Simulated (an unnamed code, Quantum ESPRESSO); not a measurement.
# Evanescent states of SrHfO3, cubic perovskite type, lattice constant set to 3.915 Å, part 2 of 4

Wanted: the complex band structure of SrHfO3, cubic perovskite type, lattice constant set to 3.915 Å, as for a tunnel barrier.

Quantum ESPRESSO 7.5; plane-wave DFT, LDA, JTH PAW pseudopotentials; cross-check by the unnamed code with PAW datasets.

So far. Step 2 (Self-consistent run): The run needed 11 iterations to bring the estimated error under 1e-09 Ry.

The structure was built from a prototype and need not be the compound's stable phase.

## 3. Complex band structure

Level of this step: complex band structure by pwcond; plane-wave DFT, LDA, JTH PAW pseudopotentials (Quantum ESPRESSO).

ikind = 0 solves one period of the crystal for all kz, real and complex, at each energy and k across. ewind and epsproj trim the two-dimensional plane-wave basis; nz1 sets the subslabs.

cbs.in reads:

```
&inputcond
  outdir = './out'
  prefixl = 'scf'
  band_file = 'cbs'
  ikind = 0
  ewind = 4.0
  epsproj = 1e-05
  nz1 = 7
  energy0 = 4.93
  denergy = -0.17
/
4
  0.00000000 0.00000000 1.00000000
  0.50000000 0.00000000 1.00000000
  0.50000000 0.50000000 1.00000000
  0.25000000 0.00000000 1.00000000
42
```

Started as:

```
OMP_NUM_THREADS=1 mpirun -n 2 pwcond.x -in cbs.in > cbs.out
```

What it wrote:

```text
[banner, memory and clock lines left out]
Program PWCOND v.7.5 starts

          URL

     ./out/scf.save/
     file Sr.LDA_PW-JTH.UPF: wavefunction(s)  5S 0P 4D 0D renormalized
     file O.LDA_PW-JTH.UPF: wavefunction(s)  0S 2P 0P renormalized
     file Hf.LDA_PW-JTH.UPF: wavefunction(s)  5S 5P 6P 5D 0D renormalized

     IMPORTANT: XC functional enforced from input :
     Exchange-correlation= PW
                           (   1   4   0   0   0   0   0)
     Any further DFT definition will be discarded
     Please, verify this is what you really want

     Check: negative core charge=   -0.000002
     Reading collected, re-writing distributed wavefunctions

===== INPUT FILE containing the left lead =====

     GEOMETRY:

     lattice parameter (alat)  =       7.3983  a.u.
     the volume                =     404.9411 (a.u.)^3
     the cross section         =      54.7345 (a.u.)^2
     l of the unit cell        =       1.0000 (alat)
     number of atoms/cell      =            5
     number of atomic types    =            3

     crystal axes: (cart. coord. in units of alat)
               a(1) = (  1.0000  0.0000  0.0000 )
               a(2) = (  0.0000  1.0000  0.0000 )
               a(3) = (  0.0000  0.0000  1.0000 )

   Cartesian axes

     site n.     atom                  positions (alat units)
          1        Sr     tau(  1)=(  0.0000  0.0000  1.0000  )
          2        O      tau(  2)=(  0.5000  0.5000  1.0000  )
          3        Hf     tau(  3)=(  0.5000  0.5000  0.5000  )
          4        O      tau(  4)=(  0.5000  0.0000  0.5000  )
          5        O      tau(  5)=(  0.0000  0.5000  0.5000  )

     nr1s                      =           32
     nr2s                      =           32
     nr3s                      =           32
     nr1sx                     =           32
     nr2sx                     =           32
     nr3sx                     =           32
     nr1                       =           45
     nr2                       =           45
     nr3                       =           45
     nr1x                      =           45
     nr2x                      =           45
     nr3x                      =           45

 _______________________________
  Radii of nonlocal spheres:

     type       ibeta     ang. mom.          radius (alat units)
       Sr         1         0                    0.2971
       Sr         2         0                    0.2971
       Sr         3         1                    0.2971
       Sr         4         1                    0.2971
       Sr         5         2                    0.2971
       Sr         6         2                    0.2971
       O          1         0                    0.1910
       O          2         0                    0.1910
       O          3         1                    0.1910
       O          4         1                    0.1910
       Hf         1         0                    0.3237
       Hf         2         0                    0.3237
       Hf         3         1                    0.3237
       Hf         4         1                    0.3237
       Hf         5         2                    0.3237
       Hf         6         2                    0.3237
----- General information -----

----- Complex band structure calculation -----

     nrx                       =           32
     nry                       =           32
     nz1                       =            7

     energy0               =         4.9E+00
     denergy               =        -1.7E-01
     nenergy               =         42
     ecut2d                =         4.5E+01
     ewind                 =         4.0E+00
     epsproj               =         1.0E-05

     number of k_|| points=    4
                       cryst. coord.
        k(    1) = (   0.0000000   0.0000000), wk =   0.2500000
        k(    2) = (   0.5000000   0.0000000), wk =   0.2500000
        k(    3) = (   0.5000000   0.5000000), wk =   0.2500000
        k(    4) = (   0.2500000   0.0000000), wk =   0.2500000
----- Information about left lead -----

     nocros                   =           26
     noins                    =           34
     norb                     =           86
     norbf                    =           86
     nrz                      =           32

      iorb      type   ibeta   ang. mom.   m       position (alat)
        1        1       1        0        1   taunew(   1)=(  0.0000  0.0000  0.0000)
        2        1       2        0        1   taunew(   2)=(  0.0000  0.0000  0.0000)
        3        1       3        1        1   taunew(   3)=(  0.0000  0.0000  0.0000)
        4        1       3        1        2   taunew(   4)=(  0.0000  0.0000  0.0000)
        5        1       3        1        3   taunew(   5)=(  0.0000  0.0000  0.0000)
        6        1       4        1        1   taunew(   6)=(  0.0000  0.0000  0.0000)
        7        1       4        1        2   taunew(   7)=(  0.0000  0.0000  0.0000)
        8        1       4        1        3   taunew(   8)=(  0.0000  0.0000  0.0000)
        9        1       5        2        1   taunew(   9)=(  0.0000  0.0000  0.0000)
       10        1       5        2        2   taunew(  10)=(  0.0000  0.0000  0.0000)
       11        1       5        2        3   taunew(  11)=(  0.0000  0.0000  0.0000)
       12        1       5        2        4   taunew(  12)=(  0.0000  0.0000  0.0000)
       13        1       5        2        5   taunew(  13)=(  0.0000  0.0000  0.0000)
       14        1       6        2        1   taunew(  14)=(  0.0000  0.0000  0.0000)
       15        1       6        2        2   taunew(  15)=(  0.0000  0.0000  0.0000)
       16        1       6        2        3   taunew(  16)=(  0.0000  0.0000  0.0000)
       17        1       6        2        4   taunew(  17)=(  0.0000  0.0000  0.0000)
       18        1       6        2        5   taunew(  18)=(  0.0000  0.0000  0.0000)
       19        2       1        0        1   taunew(  19)=(  0.5000  0.5000  0.0000)
       20        2       2        0        1   taunew(  20)=(  0.5000  0.5000  0.0000)
       21        2       3        1        1   taunew(  21)=(  0.5000  0.5000  0.0000)
       22        2       3        1        2   taunew(  22)=(  0.5000  0.5000  0.0000)
       23        2       3        1        3   taunew(  23)=(  0.5000  0.5000  0.0000)
       24        2       4        1        1   taunew(  24)=(  0.5000  0.5000  0.0000)
       25        2       4        1        2   taunew(  25)=(  0.5000  0.5000  0.0000)
       26        2       4        1        3   taunew(  26)=(  0.5000  0.5000  0.0000)
       27        3       1        0        1   taunew(  27)=(  0.5000  0.5000  0.5000)
       28        3       2        0        1   taunew(  28)=(  0.5000  0.5000  0.5000)
       29        3       3        1        1   taunew(  29)=(  0.5000  0.5000  0.5000)
       30        3       3        1        2   taunew(  30)=(  0.5000  0.5000  0.5000)
       31        3       3        1        3   taunew(  31)=(  0.5000  0.5000  0.5000)
       32        3       4        1        1   taunew(  32)=(  0.5000  0.5000  0.5000)
       33        3       4        1        2   taunew(  33)=(  0.5000  0.5000  0.5000)
       34        3       4        1        3   taunew(  34)=(  0.5000  0.5000  0.5000)
       35        3       5        2        1   taunew(  35)=(  0.5000  0.5000  0.5000)
       36        3       5        2        2   taunew(  36)=(  0.5000  0.5000  0.5000)
       37        3       5        2        3   taunew(  37)=(  0.5000  0.5000  0.5000)
       38        3       5        2        4   taunew(  38)=(  0.5000  0.5000  0.5000)
       39        3       5        2        5   taunew(  39)=(  0.5000  0.5000  0.5000)
       40        3       6        2        1   taunew(  40)=(  0.5000  0.5000  0.5000)
       41        3       6        2        2   taunew(  41)=(  0.5000  0.5000  0.5000)
       42        3       6        2        3   taunew(  42)=(  0.5000  0.5000  0.5000)
       43        3       6        2        4   taunew(  43)=(  0.5000  0.5000  0.5000)
       44        3       6        2        5   taunew(  44)=(  0.5000  0.5000  0.5000)
       45        2       1        0        1   taunew(  45)=(  0.5000  0.0000  0.5000)
       46        2       2        0        1   taunew(  46)=(  0.5000  0.0000  0.5000)
       47        2       3        1        1   taunew(  47)=(  0.5000  0.0000  0.5000)
       48        2       3        1        2   taunew(  48)=(  0.5000  0.0000  0.5000)
       49        2       3        1        3   taunew(  49)=(  0.5000  0.0000  0.5000)
       50        2       4        1        1   taunew(  50)=(  0.5000  0.0000  0.5000)
       51        2       4        1        2   taunew(  51)=(  0.5000  0.0000  0.5000)
       52        2       4        1        3   taunew(  52)=(  0.5000  0.0000  0.5000)
       53        2       1        0        1   taunew(  53)=(  0.0000  0.5000  0.5000)
       54        2       2        0        1   taunew(  54)=(  0.0000  0.5000  0.5000)
       55        2       3        1        1   taunew(  55)=(  0.0000  0.5000  0.5000)
       56        2       3        1        2   taunew(  56)=(  0.0000  0.5000  0.5000)
       57        2       3        1        3   taunew(  57)=(  0.0000  0.5000  0.5000)
       58        2       4        1        1   taunew(  58)=(  0.0000  0.5000  0.5000)
       59        2       4        1        2   taunew(  59)=(  0.0000  0.5000  0.5000)
       60        2       4        1        3   taunew(  60)=(  0.0000  0.5000  0.5000)
       61        1       1        0        1   taunew(  61)=(  0.0000  0.0000  1.0000)
       62        1       2        0        1   taunew(  62)=(  0.0000  0.0000  1.0000)
       63        1       3        1        1   taunew(  63)=(  0.0000  0.0000  1.0000)
       64        1       3        1        2   taunew(  64)=(  0.0000  0.0000  1.0000)
       65        1       3        1        3   taunew(  65)=(  0.0000  0.0000  1.0000)
       66        1       4        1        1   taunew(  66)=(  0.0000  0.0000  1.0000)
       67        1       4        1        2   taunew(  67)=(  0.0000  0.0000  1.0000)
       68        1       4        1        3   taunew(  68)=(  0.0000  0.0000  1.0000)
       69        1       5        2        1   taunew(  69)=(  0.0000  0.0000  1.0000)
       70        1       5        2        2   taunew(  70)=(  0.0000  0.0000  1.0000)
       71        1       5        2        3   taunew(  71)=(  0.0000  0.0000  1.0000)
       72        1       5        2        4   taunew(  72)=(  0.0000  0.0000  1.0000)
       73        1       5        2        5   taunew(  73)=(  0.0000  0.0000  1.0000)
       74        1       6        2        1   taunew(  74)=(  0.0000  0.0000  1.0000)
       75        1       6        2        2   taunew(  75)=(  0.0000  0.0000  1.0000)
       76        1       6        2        3   taunew(  76)=(  0.0000  0.0000  1.0000)
       77        1       6        2        4   taunew(  77)=(  0.0000  0.0000  1.0000)
       78        1       6        2        5   taunew(  78)=(  0.0000  0.0000  1.0000)
       79        2       1        0        1   taunew(  79)=(  0.5000  0.5000  1.0000)
       80        2       2        0        1   taunew(  80)=(  0.5000  0.5000  1.0000)
       81        2       3        1        1   taunew(  81)=(  0.5000  0.5000  1.0000)
       82        2       3        1        2   taunew(  82)=(  0.5000  0.5000  1.0000)
       83        2       3        1        3   taunew(  83)=(  0.5000  0.5000  1.0000)
       84        2       4        1        1   taunew(  84)=(  0.5000  0.5000  1.0000)
       85        2       4        1        2   taunew(  85)=(  0.5000  0.5000  1.0000)
       86        2       4        1        3   taunew(  86)=(  0.5000  0.5000  1.0000)
 ngper, shell number =          193          29
 ngper, n2d =          193         123
---  E-Ef =    4.9300000  k =    0.0000000   0.0000000
---  ie =          1  ik =          1
 Nchannels of the left tip =            2
 Right moving states:
   k1(2pi/a)   k2(2pi/a)   E-Ef (eV)
   0.1991786  -0.0000000   4.9300000
   0.1991786  -0.0000000   4.9300000
 Left moving states:
   k1(2pi/a)   k2(2pi/a)   E-Ef (eV)
  -0.1991786  -0.0000000   4.9300000
  -0.1991786  -0.0000000   4.9300000

---  E-Ef =    4.7600000  k =    0.0000000   0.0000000
---  ie =          2  ik =          1
 Nchannels of the left tip =            2
 Right moving states:
   k1(2pi/a)   k2(2pi/a)   E-Ef (eV)
   0.1811561  -0.0000000   4.7600000
   0.1811561  -0.0000000   4.7600000
 Left moving states:
   k1(2pi/a)   k2(2pi/a)   E-Ef (eV)
  -0.1811561  -0.0000000   4.7600000
  -0.1811561  -0.0000000   4.7600000
[... further energies and points left out ...]
---  E-Ef =   -1.8700000  k =    0.2500000   0.0000000
---  ie =         41  ik =          4
 Nchannels of the left tip =            3
 Right moving states:
   k1(2pi/a)   k2(2pi/a)   E-Ef (eV)
  -0.0116010   0.0000000  -1.8700000
  -0.0418981   0.0000000  -1.8700000
  -0.2896806  -0.0000000  -1.8700000
 Left moving states:
   k1(2pi/a)   k2(2pi/a)   E-Ef (eV)
   0.0116010   0.0000000  -1.8700000
   0.0418981   0.0000000  -1.8700000
   0.2896805  -0.0000000  -1.8700000

---  E-Ef =   -2.0400000  k =    0.2500000   0.0000000
---  ie =         42  ik =          4
 Nchannels of the left tip =            2
 Right moving states:
   k1(2pi/a)   k2(2pi/a)   E-Ef (eV)
  -0.0826506   0.0000000  -2.0400000
  -0.1424555   0.0000000  -2.0400000
 Left moving states:
   k1(2pi/a)   k2(2pi/a)   E-Ef (eV)
   0.0826505   0.0000000  -2.0400000
   0.1424555   0.0000000  -2.0400000

Note: The following floating-point exceptions are signalling: IEEE_UNDERFLOW_FLAG IEEE_DENORMAL
Note: The following floating-point exceptions are signalling: IEEE_UNDERFLOW_FLAG IEEE_DENORMAL
```

Numbers from this step:

| Property | Result |
| --- | --- |
| peak of the smallest κ at the zone centre | 0.293 Å⁻¹ |
| energy of the peak at the zone centre | 2.38 eV |
| peak of the smallest κ at (1/2, 0) | 0.33 Å⁻¹ |
| peak of the smallest κ at (1/4, 0) | 0.315 Å⁻¹ |

K across = (0, 0) in the cell's reciprocal vectors; values within 0.0025 1/Å of each other count once, columns are sorted by size at each energy, a dash where no further value was kept. Im kz of the slowest decaying states against energy, zero at the highest filled level of the SCF mesh:

| energy (eV) | decay 1 (Å⁻¹) | decay 2 (Å⁻¹) | decay 3 (Å⁻¹) |
| --- | --- | --- | --- |
| -2.04 | 0.927 | 1.39 | 1.72 |
| -1.70 | 0.214 | 0.36 | 0.908 |
| -1.36 | 0.314 | 0.514 | 0.888 |
| -1.02 | 0.201 | 0.228 | 0.377 |
| -0.68 | 0.297 | 0.327 | 0.421 |
| -0.34 | 0.38 | 0.384 | 0.453 |
| 0.00 | 0.014 | 0.421 | 0.476 |
| 0.34 | 0.133 | 0.293 | 0.445 |
| 0.68 | 0.182 | 0.325 | 0.46 |
| 1.02 | 0.217 | 0.335 | 0.469 |
| 1.36 | 0.243 | 0.335 | 0.472 |
| 1.53 | 0.254 | 0.332 | 0.472 |
| 1.87 | 0.273 | 0.321 | 0.468 |
| 2.21 | 0.288 | 0.304 | 0.459 |
| 2.55 | 0.28 | 0.3 | 0.446 |
| 2.89 | 0.247 | 0.309 | 0.428 |
| 3.23 | 0.202 | 0.314 | 0.406 |
| 3.57 | 0.134 | 0.316 | 0.328 |
| 3.91 | 0.313 | 0.34 | 0.394 |
| 4.25 | 0.293 | 0.302 | 0.338 |
| 4.59 | 0.096 | 0.227 | 0.251 |
| 4.93 | 0.112 | 0.123 | 0.248 |

K across = (0, 0) in the cell's reciprocal vectors. Table of Re kz of states that move upwards by energy, zero at the highest filled level of the SCF mesh:

| energy (eV) | channel 1 (Å⁻¹) | channel 2 (Å⁻¹) | channel 3 (Å⁻¹) | channel 4 (Å⁻¹) | channel 5 = channel 6 (Å⁻¹) | channel 7 (Å⁻¹) |
| --- | --- | --- | --- | --- | --- | --- |
| -2.04 | -0.616 | -0.513 | -0.513 | -0.471 | -0.220 | -0.119 |
| -1.70 | -0.386 | -0.379 | -0.325 | -0.325 | - | - |
| -1.36 | -0.321 | -0.160 | -0.138 | -0.138 | - | - |
| -1.02 | -0.264 | - | - | - | - | - |
| -0.68 | -0.207 | - | - | - | - | - |
| -0.34 | -0.140 | - | - | - | - | - |
| 0.00 | -0.0300 | -0.0300 | - | - | - | - |
| 0.34 | - | - | - | - | - | - |
| 0.68 | - | - | - | - | - | - |
| 1.02 | - | - | - | - | - | - |
| 1.36 | - | - | - | - | - | - |
| 1.87 | - | - | - | - | - | - |
| 2.21 | - | - | - | - | - | - |
| 2.55 | - | - | - | - | - | - |
| 2.89 | - | - | - | - | - | - |
| 3.23 | - | - | - | - | - | - |
| 3.57 | - | - | - | - | - | - |
| 3.91 | 0.0879 | 0.0879 | 0.216 | - | - | - |
| 4.25 | 0.190 | 0.190 | 0.487 | - | - | - |
| 4.59 | 0.260 | 0.260 | - | - | - | - |
| 4.93 | 0.320 | 0.320 | - | - | - | - |

K across = (1/2, 0) in the cell's reciprocal vectors; values within 0.0025 1/Å of each other count once, columns are sorted by size at each energy, a dash where no further value was kept. Table of Im kz of the slowest decaying states by energy, zero at the highest filled level of the SCF mesh:

| energy (eV) | decay 1 (Å⁻¹) | decay 2 (Å⁻¹) | decay 3 (Å⁻¹) |
| --- | --- | --- | --- |
| -2.04 | 0.22 | 0.238 | 0.381 |
| -1.87 | 0.214 | 0.314 | 0.432 |
| -1.70 | 0.156 | 0.373 | 0.471 |
| -1.53 | 0.151 | 0.273 | 0.425 |
| -1.36 | 0.28 | 0.434 | 0.478 |
| -1.02 | 0.415 | 0.572 | 0.589 |
| -0.85 | 0.461 | 0.588 | 0.639 |
| -0.68 | 0.5 | 0.602 | 0.681 |
| -0.51 | 0.377 | 0.533 | 0.615 |
| -0.34 | 0.563 | 0.625 | 0.746 |
| -0.17 | 0.589 | 0.635 | 0.772 |
| 0.00 | 0.096 | 0.185 | 0.223 |
| 0.17 | 0.135 | 0.287 | 0.316 |
| 0.34 | 0.164 | 0.322 | 0.438 |
| 0.68 | 0.206 | 0.359 | 0.581 |
| 0.85 | 0.222 | 0.369 | 0.591 |
| 1.02 | 0.237 | 0.375 | 0.599 |
| 1.19 | 0.25 | 0.379 | 0.606 |
| 1.36 | 0.262 | 0.381 | 0.61 |
| 1.53 | 0.272 | 0.381 | 0.614 |
| 1.70 | 0.282 | 0.38 | 0.616 |
| 1.87 | 0.291 | 0.377 | 0.617 |
| 2.04 | 0.299 | 0.372 | 0.617 |
| 2.21 | 0.306 | 0.366 | 0.616 |
| 2.55 | 0.319 | 0.351 | 0.612 |
| 2.72 | 0.325 | 0.341 | 0.609 |
| 2.89 | 0.33 | 0.605 | 0.656 |
| 3.06 | 0.318 | 0.334 | 0.601 |
| 3.23 | 0.304 | 0.339 | 0.595 |
| 3.40 | 0.288 | 0.342 | 0.589 |
| 3.57 | 0.269 | 0.346 | 0.583 |
| 3.74 | 0.248 | 0.349 | 0.575 |
| 3.91 | 0.224 | 0.352 | 0.567 |
| 4.25 | 0.157 | 0.356 | 0.547 |
| 4.42 | 0.105 | 0.358 | 0.537 |
| 4.59 | 0.359 | 0.524 | 0.587 |
| 4.76 | 0.36 | 0.511 | 0.577 |
| 4.93 | 0.361 | 0.497 | 0.566 |

K across = (1/2, 1/2) in the cell's reciprocal vectors; values within 0.0025 1/Å of each other count once, columns are sorted by size at each energy, a dash where no further value was kept. Table of Im kz of the slowest decaying states by energy, zero at the highest filled level of the SCF mesh:

| energy (eV) | decay 1 (Å⁻¹) | decay 2 (Å⁻¹) | decay 3 (Å⁻¹) |
| --- | --- | --- | --- |
| -2.04 | 0.183 | 0.555 | 1.05 |
| -1.87 | 0.153 | 0.57 | 1.06 |
| -1.70 | 0.099 | 0.584 | 1.06 |
| -1.53 | 0.597 | 1.06 | 1.16 |
| -1.36 | 0.609 | 1.06 | 1.11 |
| -1.02 | 0.63 | 1.01 | 1.06 |
| -0.85 | 0.64 | 0.954 | 1.06 |
| -0.68 | 0.648 | 0.882 | 1.06 |
| -0.51 | 0.656 | 0.789 | 1.06 |
| -0.34 | 0.08 | 0.656 | 0.664 |
| -0.17 | 0.123 | 0.401 | 0.671 |
| 0.00 | 0.047 | 0.154 | 0.163 |
| 0.17 | 0.178 | 0.187 | 0.564 |
| 0.34 | 0.198 | 0.256 | 0.688 |
| 0.68 | 0.231 | 0.346 | 0.697 |
| 0.85 | 0.245 | 0.38 | 0.701 |
| 1.02 | 0.258 | 0.408 | 0.704 |
| 1.19 | 0.269 | 0.433 | 0.707 |
| 1.36 | 0.279 | 0.454 | 0.71 |
| 1.53 | 0.289 | 0.472 | 0.712 |
| 1.70 | 0.298 | 0.488 | 0.713 |
| 1.87 | 0.306 | 0.502 | 0.715 |
| 2.04 | 0.313 | 0.513 | 0.716 |
| 2.21 | 0.32 | 0.523 | 0.716 |
| 2.55 | 0.332 | 0.537 | 0.716 |
| 2.72 | 0.337 | 0.541 | 0.715 |
| 2.89 | 0.342 | 0.545 | 0.714 |
| 3.06 | 0.346 | 0.546 | 0.713 |
| 3.23 | 0.35 | 0.546 | 0.711 |
| 3.40 | 0.354 | 0.545 | 0.709 |
| 3.57 | 0.357 | 0.543 | 0.706 |
| 3.74 | 0.36 | 0.539 | 0.703 |
| 3.91 | 0.363 | 0.533 | 0.699 |
| 4.25 | 0.367 | 0.519 | 0.691 |
| 4.42 | 0.369 | 0.51 | 0.686 |
| 4.59 | 0.37 | 0.499 | 0.68 |
| 4.76 | 0.371 | 0.486 | 0.675 |
| 4.93 | 0.372 | 0.472 | 0.668 |

K across = (1/4, 0) in the cell's reciprocal vectors; values within 0.0025 1/Å of each other count once, columns are sorted by size at each energy, a dash where no further value was kept. Table of Im kz of the slowest decaying states by energy, zero at the highest filled level of the SCF mesh:

| energy (eV) | decay 1 (Å⁻¹) | decay 2 (Å⁻¹) | decay 3 (Å⁻¹) |
| --- | --- | --- | --- |
| -2.04 | 0.087 | 0.264 | 0.36 |
| -1.70 | 0.19 | 0.331 | 0.435 |
| -1.36 | 0.3 | 0.324 | 0.536 |
| -1.02 | 0.045 | 0.415 | 0.443 |
| -0.68 | 0.272 | 0.51 | 0.781 |
| -0.34 | 0.383 | 0.557 | 0.587 |
| 0.00 | 0.081 | 0.194 | 0.444 |
| 0.34 | 0.156 | 0.307 | 0.473 |
| 0.68 | 0.2 | 0.342 | 0.49 |
| 1.02 | 0.232 | 0.356 | 0.499 |
| 1.36 | 0.258 | 0.359 | 0.502 |
| 1.53 | 0.268 | 0.357 | 0.502 |
| 1.87 | 0.287 | 0.349 | 0.499 |
| 2.21 | 0.303 | 0.335 | 0.491 |
| 2.55 | 0.315 | 0.48 | 0.674 |
| 2.89 | 0.288 | 0.326 | 0.465 |
| 3.23 | 0.252 | 0.335 | 0.445 |
| 3.57 | 0.204 | 0.342 | 0.421 |
| 3.91 | 0.131 | 0.347 | 0.39 |
| 4.25 | 0.351 | 0.51 | 0.64 |
| 4.59 | 0.303 | 0.352 | 0.458 |
| 4.93 | 0.237 | 0.352 | 0.399 |

[end of part 2 of 4]

[Logs are printed without paths, hosts, clocks, repeated set-up lines and the standing remarks that a program may print on its own settings, such as how far it seeks lower states.]

[Hosts, paths, dates, database ids (printed as entryN), source tags and the programs' standing remarks are cut or masked in the printed files.]

[Maps of the electrostatic potential energy from the unnamed code leave out the sawtooth potential of an applied field or a dipole correction, so their vacuum need not be flat; planar profiles and work functions include it.]
